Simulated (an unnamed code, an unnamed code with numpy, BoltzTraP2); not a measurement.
## LiLaO2 (invented, alpha-NaFeO2 type): Seebeck coefficient, 300 K against p-type doping, fitted and tested on a withheld row

System: LiLaO2 (invented, alpha-NaFeO2 type), 1 Li, 1 La and 2 O in the cell, space group R-3m. Cell as run: a = 5.527, b = 5.527, c = 5.527 Å, angles 38.5, 38.5, 38.5°, 4 atoms. From the study “Band extrema and thermoelectric coefficients of LiLaO2 (invented, alpha-NaFeO2 type)”.

Method: DFT PBE, scalar-relativistic, plane waves, PAW (unnamed code). Settings shared by all rows: cutoff 420 eV. Semilocal functionals usually give gaps that are too small, and light masses that are too light along with them. Spin–orbit coupling is left out, which can shift and split bands of the heavier elements. The structure was built on a prototype and is not known to exist; its stability against other structures was not tested.

Boltzmann transport in rigid bands with a constant relaxation time, without phonon drag. Mean of the diagonal.

Results; the value marked ? is withheld:

| p-type doping (cm⁻³) | Seebeck coefficient, 300 K (μV/K) |
| --- | --- |
| 1.000e17 | 867.9 |
| 1.000e18 | 669.5 |
| 3.000e18 | 575.0 |
| 1.000e19 | 471.8 |
| 3.000e19 | ? |
| 1.000e20 | 279.8 |
| 3.000e20 | 197.8 |
| 1.000e21 | 125.2 |

Fit the rows given and predict the Seebeck coefficient, 300 K at p-type doping = 3.000e19 cm⁻³.

**Law.** For a non-degenerate semiconductor the Seebeck coefficient moves by (k/e) ln 10 = 198 μV/K for each decade of carriers, a straight line in log10 n. Only rows with |S| over 200 μV/K (a picked bound, near the onset of degeneracy) and past any maximum of |S| are used. In symbols, S = c0 + c1 log10 n, with Seebeck coefficient, 300 K in μV/K.

**Fit.** Least squares on 5 rows: the means are 18.4954 for log10 n and 572.8 for the value; the sums about the means are Sxx = 5.00042 and Sxy = -981.051. So c1 = Sxy/Sxx = -196.194 and c0 = 572.8 − c1 × 18.4954 = 4201.48.

| p-type doping (cm⁻³) | log10 n | computed | fit | computed − fit |
| --- | --- | --- | --- | --- |
| 1.000e17 | 17 | 867.9 | 866.18 | 1.72 |
| 1.000e18 | 18 | 669.5 | 669.99 | -0.49 |
| 3.000e18 | 18.477 | 575.0 | 576.40 | -1.40 |
| 1.000e19 | 19 | 471.8 | 473.79 | -1.99 |
| 1.000e20 | 20 | 279.8 | 277.60 | 2.20 |

The slope is -196 μV/K a decade, 99 % of the non-degenerate 198.

**Prediction.** At p-type doping = 3.000e19 cm⁻³, log10 n = 19.477, so the law predicts 380.21 μV/K. The computed value is 378.6 μV/K, 1.61 below the prediction (0.4 % of it). The row lies between fitted rows, so this is an interpolation. The miss is about equal to the rms residual of the fit, 1.67.

Wall times in the study that this comes from, which may hold more runs than are used here (unnamed code, PBE, LiLaO2, 4 atoms, cutoff 420 eV), all on 2 threads of Arm Neoverse V2, shared host:

| run | k-mesh | dense mesh | runs | wall time |
| --- | --- | --- | --- | --- |
| SCF | 6×6×6 | – | 1 | 0.84 s |
| cell relaxation | 9×9×9 | – | 3 | 6.7 to 18 s each |
| SCF | 9×9×9 | – | 1 | 2 s |
| SCF, dense-mesh levels and bands, from a saved state | 9×9×9 | 18×18×18 | 1 | 10 s |
| SCF and states at listed k-points, from a saved state | 9×9×9 | – | 3 | 2.6 to 5.3 s each |

[Hosts, paths, dates, database ids (printed as entryN), source tags and the programs' standing remarks are cut or masked in the printed files.]
